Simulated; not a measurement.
# 1T-PbSSe monolayer in a perpendicular field

Aim: how the 1T-PbSSe monolayer screens a field along its normal, and what the field does to its bands. A positive field points along +c.

Method: plane-wave DFT, PBE-D3(BJ), built-in PAW, in the first sound run; inputs show where later runs differ.

**1. The starting structure**

The cell holds 3 atoms: 1 Se, 1 Pb and 1 S. Its edges and angles: a = 3.521 Å, b = 3.521 Å, c = 36.559 Å, α = 90.0°, β = 90.0°, γ = 120.0°. Vacuum lies along c.

**2. Relaxation**

The starting cell is a guess, so the in-plane lattice and the atoms are relaxed first, with the slab cut off from its images along the normal.

input.yaml

```yaml
crystal:
  lattice:
    - [3.520592, 0.0, 0.0]
    - [-1.760296, 3.0489221084, 0.0]
    - [0.0, 0.0, 36.5589195938]
  atoms:
    - { symbol: Se, position: [0.6666666667, 0.3333333333, 0.4622674901] }
    - { symbol: Pb, position: [0.0, 0.0, 0.5036569363] }
    - { symbol: S, position: [0.3333333333, 0.6666666667, 0.5377325099] }
  periodic: [true, true, false]
kpoints:
  mp_grid: { grid: [12, 12, 1] }
hamiltonian:
  xc: pbe
  dispersion: d3bj
scf:
  occupations: { method: fermi_dirac, width: 0.05 }
  convergence: { dr2_threshold: 1.0e-09 }
relax:
  f_tol: 0.004
  max_steps: 90
  cell: {}
output:
  write_potential: true
  write_density: true
  volumetric_format: npy
```

The run is started by

```console
dft run input.yaml --threads 2 --pin off --max-ram 3072MiB --backend cpu --events-out ev --progress --plain --runs-dir out
```

Numbers of over 12 decimals in the logs are rounded to 6 here.

The program printed:

```text
Warning: relax.cell: scf.convergence.dr2_threshold = 1e-9 eV is looser than the 1.84286471109e-10 eV advised for a relaxation that steers and ends on the stress (1e-10 eV for each atom of the cell: 3, times the square of relax.cell.stress_2d_tol = 0.05 N/m over 12.8 Å (the atoms' height at the walk's start and 5 Å past either face), 3.919e-2 GPa, over a crystal's default 0.05). What an SCF threshold leaves in a stress goes as its square root, and in the free energy as the threshold itself, and one threshold admits the most on a small cell: [figures from the program's tests cut] Set scf.convergence.dr2_threshold to 1.84286471109e-10 eV or tighter. [rest of the remark cut]
Engine: dft, aarch64-unknown-linux-gnu
Pseudopotentials: kind: paw
Pseudopotential: Se, paw, valence charge 16, recommended cutoff 420 eV (normal), Se.paw
Pseudopotential: Pb, paw, valence charge 14, recommended cutoff 420 eV (normal), Pb.paw
Pseudopotential: S, paw, valence charge 6, recommended cutoff 420 eV (normal), S.paw
Functional definition: PBE
  parameter kappa = 0.804
  parameter beta = 0.066725
  exchange = pbe_x(kappa = kappa, mu = beta*pi^2/3)
  correlation = pbe_c(beta = beta)
Crystal: 3 atoms, lattice volume = 392.424 Å³
Basis set: ecut = 420 eV, 7617 PW (Γ), exchange–correlation on 48×48×500 points (8 copies of the dense FFT grid, shifted against one another)
Bands: 22, of which v1, the nominal top of the filled ones, is band 18 counted from 1 (17 counted from 0)
Symmetry: 6 space group operations
Space group: P3m1 (ITA 156), of the structure as read, at distance tolerance 7.3e-5 Å
k-points: 19 of 144 (time reversal used)
Non-local potential: Se, projectors of the file, l = 0: 2, l = 1: 2, l = 2: 3, l = 3: 1
Non-local potential: Pb, projectors of the file, l = 0: 2, l = 1: 2, l = 2: 2, l = 3: 2
Non-local potential: S, projectors of the file, l = 0: 2, l = 1: 2, l = 2: 2
PAW form: soft (Blöchl's): semilocal exchange-correlation on the pseudo side does not see the compensation charge
PAW one-centre angular grid: Se, 590 points (default); XC on 64 Gauss nodes
PAW one-centre angular grid: Pb, 590 points (default); XC on 64 Gauss nodes
PAW one-centre angular grid: S, 110 points (default); XC on 64 Gauss nodes
Initial density: superposition of atomic densities (neutral atoms: chi_scale 0, normalization atom), corrected by the library's trained network
Initial wavefunctions: pseudopotential atomic-orbital guess
Functional: x = pbe(κ = 0.804, μ = 0.219515), c = pbe(β = 0.066725)
SCF iter   1: F=—  HF=-18275.824700 eV  |F-HF|=—  |Δ(HF+E_count)|=         —  Δρ=1.45e-3  dr2=3.84e-2  ethr=1.77e-3  ⟨swp⟩=19.6  Hψ=4446  notcnv=0
preconditioner: auto → Resta (q_TF=auto, 1.832 Å⁻¹)  ε∞=1.4  [insulator: Δε(μ)=0.541 eV  Ē_g=15.074 eV  σ=0.050 eV  W_gap=0.99  n_scr=20 (ndim 8)  ℏωp=9.6 eV  f_vac=0.817  D(μ)=0.01/eV (n_scr^D=0)  ε∞_Penn≈1.4  vacuum switching on, ρ_ref=1.6e-2 e/Å³]
SCF iter   2: F=—  HF=-18275.840311 eV  |F-HF|=—  |Δ(HF+E_count)|=   1.56e-2  Δρ=1.94e-3  dr2=1.75e-1  ethr=1.07e-4  ⟨swp⟩=5.6  Hψ=1270  notcnv=0
preconditioner: auto → LDOS  [insulator: Δε(μ)=0.329 eV  Ē_g=15.057 eV  σ=0.050 eV  W_gap=0.93  n_scr=20 (ndim 8)  ℏωp=9.6 eV  f_vac=0.817  D(μ)=0.07/eV (n_scr^D=2)  ε∞_Penn≈1.4  β→1.0]
SCF iter   3: F=—  HF=-18275.823307 eV  |F-HF|=—  |Δ(HF+E_count)|=   1.70e-2  Δρ=5.12e-4  dr2=5.41e-3  ethr=1.07e-4  ⟨swp⟩=5.3  Hψ=1069  notcnv=0
SCF iter   4: F=—  HF=-18275.822400 eV  |F-HF|=—  |Δ(HF+E_count)|=   9.07e-4  Δρ=2.38e-4  dr2=9.53e-4  ethr=1.50e-5  ⟨swp⟩=3.3  Hψ=882  notcnv=0
SCF iter   5: F=—  HF=-18275.822167 eV  |F-HF|=—  |Δ(HF+E_count)|=   2.33e-4  Δρ=3.54e-5  dr2=7.97e-6  ethr=2.65e-6  ⟨swp⟩=3.1  Hψ=684  notcnv=0
SCF iter   6: F=—  HF=-18275.822142 eV  |F-HF|=—  |Δ(HF+E_count)|=   2.54e-5  Δρ=1.55e-5  dr2=1.11e-6  ethr=2.21e-8  ⟨swp⟩=4.0  Hψ=1109  notcnv=0
SCF iter   7: F=—  HF=-18275.822124 eV  |F-HF|=—  |Δ(HF+E_count)|=   1.77e-5  Δρ=4.68e-6  dr2=5.90e-8  ethr=3.08e-9  ⟨swp⟩=2.9  Hψ=803  notcnv=0
SCF iter   8: F=—  HF=-18275.822124 eV  |F-HF|=—  |Δ(HF+E_count)|=   8.16e-8  Δρ=1.47e-6  dr2=1.08e-8  ethr=1.64e-10  ⟨swp⟩=3.6  Hψ=1014  notcnv=0
SCF iter   9: F=-18275.822124 eV  HF=-18275.822124 eV  |F-HF|=9.17e-10  |Δ(HF+E_count)|=   3.16e-9  Δρ=3.38e-7  dr2=4.97e-10  ethr=2.78e-12  ⟨swp⟩=11.6  Hψ=3988  notcnv=0
SCF 1 converged in 9 iterations: F = -18275.822124 eV  dr2 = 4.97e-10
  greatest PAW one-centre occupation: 1.000 electrons in one spin orbital (limit 2), on the Se atom at site 0 (counted from 0), in its partial waves of l = 2
relax step   1: F+E_penalty+E_count = -18275.82212408 eV  Δ(F+E_penalty+E_count) = +0.000e0 eV  max|allowed force component| = 5.855e0 eV/Å  Δτ_max = 0.0000 Å  P = +23.667 N/m  Ω = 392.424 Å³  fix = [c, alpha, beta]  reactions: c +0.000 N/m  (9 SCF iters, accepted)
Crystal: 3 atoms, lattice volume = 401.356 Å³
Basis set: ecut = 420 eV, 7725 PW (Γ), exchange–correlation on 48×48×500 points (8 copies of the dense FFT grid, shifted against one another)
Initial density: handed on by an earlier stage of this run
Initial wavefunctions: those handed on with the density
iter 1 solved again at ethr=3.83e-4 eV; its pass at ethr=3.10e-3 eV (dr2=1.38e-1 eV) is discarded
SCF iter   1: F=—  HF=-18277.453413 eV  |F-HF|=—  |Δ(HF+E_count)|=         —  Δρ=4.63e-3  dr2=1.38e-1  ethr=3.83e-4  ⟨swp⟩=2.4  Hψ=3830  notcnv=0
preconditioner: auto → LDOS  [metal: Δε(μ)=0.079 eV  Ē_g=14.345 eV  σ=0.050 eV  W_gap=0.37  n_scr=20 (ndim 8)  ℏωp=9.5 eV  f_vac=0.807  D(μ)=0.91/eV (n_scr^D=6)  β→1.0]
SCF iter   2: F=—  HF=-18277.438007 eV  |F-HF|=—  |Δ(HF+E_count)|=   1.54e-2  Δρ=2.34e-3  dr2=6.89e-2  ethr=3.83e-4  ⟨swp⟩=4.9  Hψ=1191  notcnv=0
SCF iter   3: F=—  HF=-18277.423031 eV  |F-HF|=—  |Δ(HF+E_count)|=   1.50e-2  Δρ=7.12e-4  dr2=8.32e-3  ethr=1.91e-4  ⟨swp⟩=3.8  Hψ=901  notcnv=0
SCF iter   4: F=—  HF=-18277.421903 eV  |F-HF|=—  |Δ(HF+E_count)|=   1.13e-3  Δρ=1.92e-4  dr2=3.92e-4  ethr=2.31e-5  ⟨swp⟩=3.3  Hψ=811  notcnv=0
SCF iter   5: F=—  HF=-18277.421844 eV  |F-HF|=—  |Δ(HF+E_count)|=   5.83e-5  Δρ=4.96e-5  dr2=9.98e-6  ethr=1.09e-6  ⟨swp⟩=3.3  Hψ=873  notcnv=0
SCF iter   6: F=—  HF=-18277.421868 eV  |F-HF|=—  |Δ(HF+E_count)|=   2.32e-5  Δρ=1.48e-5  dr2=6.74e-7  ethr=2.77e-8  ⟨swp⟩=3.4  Hψ=948  notcnv=0
SCF iter   7: F=—  HF=-18277.421850 eV  |F-HF|=—  |Δ(HF+E_count)|=   1.80e-5  Δρ=4.61e-6  dr2=1.06e-7  ethr=1.87e-9  ⟨swp⟩=3.0  Hψ=969  notcnv=0
SCF iter   8: F=—  HF=-18277.421850 eV  |F-HF|=—  |Δ(HF+E_count)|=   5.81e-8  Δρ=1.07e-6  dr2=6.96e-9  ethr=2.93e-10  ⟨swp⟩=3.9  Hψ=1072  notcnv=0
[...]
SCF iter   5: F=—  HF=-18278.029759 eV  |F-HF|=—  |Δ(HF+E_count)|=   1.12e-4  Δρ=2.73e-5  dr2=1.13e-5  ethr=1.69e-7  ⟨swp⟩=3.4  Hψ=857  notcnv=0
SCF iter   6: F=—  HF=-18278.029761 eV  |F-HF|=—  |Δ(HF+E_count)|=   2.05e-6  Δρ=1.01e-5  dr2=2.22e-6  ethr=3.15e-8  ⟨swp⟩=3.0  Hψ=812  notcnv=0
SCF iter   7: F=—  HF=-18278.029746 eV  |F-HF|=—  |Δ(HF+E_count)|=   1.48e-5  Δρ=3.28e-6  dr2=5.01e-8  ethr=6.16e-9  ⟨swp⟩=2.4  Hψ=560  notcnv=0
SCF iter   8: F=—  HF=-18278.029746 eV  |F-HF|=—  |Δ(HF+E_count)|=   9.97e-8  Δρ=9.59e-7  dr2=3.85e-9  ethr=1.39e-10  ⟨swp⟩=3.5  Hψ=958  notcnv=0
SCF iter   9: F=-18278.029746 eV  HF=-18278.029746 eV  |F-HF|=6.51e-10  |Δ(HF+E_count)|=   8.41e-9  Δρ=2.48e-7  dr2=3.50e-10  ethr=2.78e-12  ⟨swp⟩=12.8  Hψ=3452  notcnv=0
SCF 3 converged in 9 iterations: F = -18278.029746 eV  dr2 = 3.50e-10
relax step   3: F+E_penalty+E_count = -18278.02974597 eV  Δ(F+E_penalty+E_count) = -6.079e-1 eV  max|allowed force component| = 8.155e-1 eV/Å  Δτ_max = 0.0323 Å  P = +4.325 N/m  Ω = 440.908 Å³  energy of the carried Pulay correction = -9.133e-4 eV  fix = [c, alpha, beta]  reactions: c +0.000 N/m  (9 SCF iters, accepted)
[...]
relax step   4: F+E_penalty+E_count = -18278.15422007 eV  Δ(F+E_penalty+E_count) = -1.245e-1 eV  max|allowed force component| = 2.379e-1 eV/Å  Δτ_max = 0.0162 Å  P = +1.157 N/m  Ω = 465.549 Å³  energy of the carried Pulay correction = -1.338e-3 eV  fix = [c, alpha, beta]  reactions: c +0.000 N/m  (9 SCF iters, accepted)
[...]
relax step   5: F+E_penalty+E_count = -18278.16622938 eV  Δ(F+E_penalty+E_count) = -1.201e-2 eV  max|allowed force component| = 3.855e-2 eV/Å  Δτ_max = 0.0089 Å  P = +0.176 N/m  Ω = 474.620 Å³  energy of the carried Pulay correction = -1.488e-3 eV  fix = [c, alpha, beta]  reactions: c +0.000 N/m  (9 SCF iters, accepted)
[...]
relax step   6: F+E_penalty+E_count = -18278.16652447 eV  Δ(F+E_penalty+E_count) = -2.951e-4 eV  max|allowed force component| = 3.931e-4 eV/Å  Δτ_max = 0.0025 Å  P = +0.015 N/m  Ω = 476.084 Å³  energy of the carried Pulay correction = -1.512e-3 eV  fix = [c, alpha, beta]  reactions: c +0.000 N/m  (8 SCF iters, accepted)
Basis set: ecut = 420 eV, 9411 PW (Γ), exchange–correlation on 54×54×500 points (8 copies of the dense FFT grid, shifted against one another)
Initial wavefunctions: pseudopotential atomic-orbital guess (no wavefunctions were taken with the density)
iter 1 solved again at ethr=7.17e-7 eV; its pass at ethr=3.10e-3 eV (dr2=2.58e-4 eV) is discarded
SCF iter   1: F=—  HF=-18278.155151 eV  |F-HF|=—  |Δ(HF+E_count)|=         —  Δρ=3.80e-4  dr2=2.22e-5  ethr=7.17e-7  ⟨swp⟩=5.4  Hψ=4770  notcnv=0
preconditioner: auto → LDOS  [insulator: Δε(μ)=0.190 eV  Ē_g=13.431 eV  σ=0.050 eV  W_gap=0.73  n_scr=20 (ndim 8)  ℏωp=8.7 eV  f_vac=0.806  D(μ)=0.34/eV (n_scr^D=4)  ε∞_Penn≈1.4  β→1.0]
SCF iter   2: F=—  HF=-18278.168574 eV  |F-HF|=—  |Δ(HF+E_count)|=   1.34e-2  Δρ=1.83e-5  dr2=1.22e-5  ethr=6.18e-8  ⟨swp⟩=4.8  Hψ=1093  notcnv=0
SCF iter   3: F=—  HF=-18278.168519 eV  |F-HF|=—  |Δ(HF+E_count)|=   5.51e-5  Δρ=2.08e-5  dr2=7.76e-6  ethr=3.40e-8  ⟨swp⟩=2.3  Hψ=564  notcnv=0
SCF iter   4: F=—  HF=-18278.168553 eV  |F-HF|=—  |Δ(HF+E_count)|=   3.49e-5  Δρ=9.50e-6  dr2=2.02e-6  ethr=2.15e-8  ⟨swp⟩=2.8  Hψ=589  notcnv=0
SCF iter   5: F=—  HF=-18278.168552 eV  |F-HF|=—  |Δ(HF+E_count)|=   1.24e-6  Δρ=4.61e-6  dr2=3.43e-7  ethr=5.61e-9  ⟨swp⟩=2.0  Hψ=567  notcnv=0
SCF iter   6: F=—  HF=-18278.168555 eV  |F-HF|=—  |Δ(HF+E_count)|=   2.96e-6  Δρ=1.38e-6  dr2=1.80e-8  ethr=9.54e-10  ⟨swp⟩=2.5  Hψ=575  notcnv=0
SCF iter   7: F=-18278.168556 eV  HF=-18278.168556 eV  |F-HF|=9.51e-8  |Δ(HF+E_count)|=   6.07e-7  Δρ=3.06e-7  dr2=8.83e-10  ethr=2.78e-12  ⟨swp⟩=12.9  Hψ=3962  notcnv=0
SCF 7 converged in 7 iterations: F = -18278.168556 eV  dr2 = 8.83e-10
relax step   7: F+E_penalty+E_count = -18278.16855586 eV  Δ(F+E_penalty+E_count) = -2.031e-3 eV  max|allowed force component| = 6.834e-4 eV/Å  Δτ_max = 0.0000 Å  P = +0.047 N/m  Ω = 476.084 Å³  fix = [c, alpha, beta]  reactions: c +0.000 N/m  stress off target by 4.72e-2 N/m on what of the cell is left free  SCF on the basis re-selected at this cell (its energy is not comparable with the rows above)  (7 SCF iters)
basis re-selected at this cell: Δ(F+E_penalty+E_count) = -2.031e-3 eV, ΔP = +0.032 N/m vs the last step (what re-selecting the basis moved, of the pressure what is left beyond the Pulay correction that the steps carried, after the strain that the cell walked since its last selection, with what the two solves' SCF thresholds leave and, on support functions, any second-order correction that the steps lacked; it is no measure of the basis error at this ecutwfc). The dense FFT grid was sized anew with the basis: this SCF ran on 27×27×250 points, the steps before it on 24×24×250, so part of this shift can come from that change (see relax.cell in the input reference). [rest of the remark cut]
WARN: The input density's exchange-correlation potential varies sharply where the density is thin. Do not read a vacuum level from v_tot or v_xc, or from such a field of the output density. On a cell that repeats whose density bears no net charge and no dipole along the vacuum's axis use v_es (v_loc + v_h of the components); under efield.dipole_correction with no amplitude use v_es + v_field, which holds any external [...]
SCF converged after 7 iterations
Free energy (F): -18278.168556 eV
Harris-Foulkes:  -18278.168556 eV  (|F-HF|=9.51e-8)
Internal energy: -18278.165155 eV  (E = F + TS)
E sigma→0 (E₀):  -18278.166855 eV
Entropy (-TS):   -0.003401 eV (-1.134 meV/atom)
Fermi energy:    -6.021902 eV
--- Per-component energies (eV) ---
  E_band       = -932.245394
  E_kinetic    = 513.611472
  E_local      = -72652.078688  (includes V_loc(G=0)·N_el)
  E_nonlocal   = -214.502435
  E_hartree    = 35932.771394
  E_xc         = -418.374552
  E_vxc        = -313.568425  (∫ρ·V_xc dr)
  E_paw        = -12923.793854  (= ΣΔE_a)
  E_vpaw       = -131.246749  (= ΣTr[D̂ρ^β])
  E_aug_tail   = -0.000521  (compensation charges beyond the density's cutoff)
  E_ewald      = 31484.901303
  E_disp       = -0.699273  (pairwise vdW)
  E_smearing   = -0.003401  (= −TS)
  E_closure    = 0.000000  (closes the sum)
  Σ components = -18278.168556   (vs F -18278.168556, Δ=0.00e0)
--- Forces (eV/Å), atoms counted from 1 ---
  atom   1  Se     0.00000000    -0.00000000     0.00068251
  atom   2  Pb    -0.00000000    -0.00000000    -0.00016014
  atom   3  S      0.00000000     0.00000000    -0.00052495
  max |Σ_I F_I| component: 2.58e-6 eV/Å
--- 2D stress c σ (N/m, compression-positive) ---
        0.047175      -0.000000      -0.000000
        0.000000       0.047175       0.000000
       -0.000000       0.000000       0.000000
  P = ½ c Tr σ = 0.0472 N/m
--- Band table (eV; the first three rows and the last of 19) ---
  k-point 0: bands = [... 14 lower, -6.9967, -6.9967, -6.1349, -6.1349, -5.4056, -2.9396, -1.2620, -1.2620]
  k-point 1: bands = [... 14 lower, -7.3478, -7.1118, -6.5434, -6.1597, -5.0990, -2.5529, -1.4927, -1.1297]
  k-point 2: bands = [... 14 lower, -7.3970, -7.3969, -7.1235, -6.2299, -4.8602, -2.2016, -1.2858, -0.8279]
  k-point 18: bands = [... 14 lower, -9.4019, -9.1807, -7.0892, -6.9480, -5.1632, -1.0829, -1.0093, 0.3125]
  the weakly bound empty levels are not read free of the cell's end (no_gap_told)
--- Relaxed structure (6 steps of the walk, 6 accepted, 1 SCFs on fresh bases) ---
  F+E_penalty+E_count = -18278.16855586 eV   max|allowed force component| = 6.834e-4 eV/Å   (the final SCF, on the basis selected at the relaxed cell)
  cell:  # Å, volume = 476.0841 Å³
    - [3.877750, 2.6435015277371884e-17, 0]
    - [-1.938875, 3.358230, 0]
    - [0, 0, 36.5589195938]
  atoms:
    - { symbol: Se, position: [0.666667, 0.333333, 0.456204] }
    - { symbol: Pb, position: [0, 0, 0.502734] }
    - { symbol: S, position: [0.333333, 0.666667, 0.544719] }
```

Run time: 72 s. Hardware: 2 threads of Arm Neoverse V1, shared host; peak memory 0.71 GiB.

Relaxation path:

```
step  energy less that of the first step (eV)  largest force component (eV/Å)  volume (Å³)
   1                                   0.0000                          5.8550       392.42
   2                                  -1.5997                          2.2795       401.36
   3                                  -2.2076                          0.8155       440.91
   4                                  -2.3321                          0.2379       465.55
   5                                  -2.3441                          0.0386       474.62
   6                                  -2.3444                          0.0004       476.08
  7*                                  -2.3464                          0.0007       476.08
```

Relaxation steps marked * repeat the geometry before them on a plane-wave basis chosen anew for their cell, so energy and pressure can jump there.

Forces are held to the 6 operations that the run works with; a distortion that breaks them can't arise in this run.

```
cell as run  before  after   change
      a (Å)   3.521  3.878  +10.1 %
      b (Å)   3.521  3.878  +10.1 %
```

The atoms that moved most (Å, along periodic axes as changes of fractional coordinates times the final cell, across vacuum about the mean position):

```
atom     dx     dy      dz  length
  S3  0.000  0.000   0.255   0.255
 Se1  0.000  0.000  -0.222   0.222
 Pb2  0.000  0.000  -0.034   0.034
```

The relaxed structure:

```cif
data_structure
_symmetry_space_group_name_H-M 'P 1'
_symmetry_Int_Tables_number 1
_cell_length_a 3.8778
_cell_length_b 3.8778
_cell_length_c 36.5589
_cell_angle_alpha 90.000
_cell_angle_beta 90.000
_cell_angle_gamma 120.000
_cell_volume 476.08
loop_
_atom_site_label
_atom_site_type_symbol
_atom_site_fract_x
_atom_site_fract_y
_atom_site_fract_z
_atom_site_occupancy
Se1 Se 0.66667 0.33333 0.45620 1
Pb2 Pb 0.00000 0.00000 0.50273 1
S3 S 0.33333 0.66667 0.54472 1
```

Numbers from this step:

```yaml
energy_at_zero_smearing: -18278.1669 eV
```

The lattice constant a goes from 3.521 to 3.878 Å.

[end of part 1 of 4]

[Logs are printed without paths, hosts, clocks, repeated set-up lines and the standing remarks that a program may print on its own settings, such as how far it seeks lower states.]

[Hosts, paths, dates, database ids (printed as entryN), source tags and the programs' standing remarks are cut or masked in the printed files.]

[Maps of the electrostatic potential energy from the program leave out the sawtooth potential of an applied field or a dipole correction, so their vacuum need not be flat; planar profiles and work functions include it.]
